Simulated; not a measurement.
```
! title: A hypothetical structure for Co2CuS2
! method: DFT, PBEsol, plane-wave PAW, files of the set soft_1, scalar-relativistic, ferromagnetic start, cell and ions relaxed at zero pressure; PAW set soft_1
! program: unnamed code
! settings: cutoff 420 eV, 11×11×11 k-mesh, Fermi-Dirac occupations, smearing width 0.05 eV, collinear spin, PAW set soft 1, starting moments 0.6 2 2 0 0 μB
! cost: 1 run, 2.8 min in all on 4 threads of Intel Xeon Platinum 8259CL at 2.50GHz (Skylake/Cascade Lake), shared host (the runs of this entry)
! notes: The program’s warnings: seeded moment not kept.
! space group, relaxed: I4/mmm
! conventional cell: a = 3.450, b = 3.450, c = 11.180 Å; α = 90.0°, β = 90.0°, γ = 90.0°
! volume per atom: 13.31 Å³ (guess 14.16)
! total moment: 0.00 μB in the cell of 5 atoms
CELL_PARAMETERS angstrom
-1.72519 1.72519 5.59012
1.72519 -1.72519 5.59012
1.72519 1.72519 -5.59012
ATOMIC_POSITIONS crystal
Cu 0.00000 0.00000 0.00000
Co 0.25000 0.75000 0.50000
Co 0.75000 0.25000 0.50000
S 0.63097 0.63097 0.00000
S 0.36903 0.36903 0.00000
```

[Logs are printed without paths, hosts, clocks, repeated set-up lines and the standing remarks that a program may print on its own settings, such as how far it seeks lower states.]

[Hosts, paths, dates, database ids (printed as entryN), source tags and the programs' standing remarks are cut or masked in the printed files.]
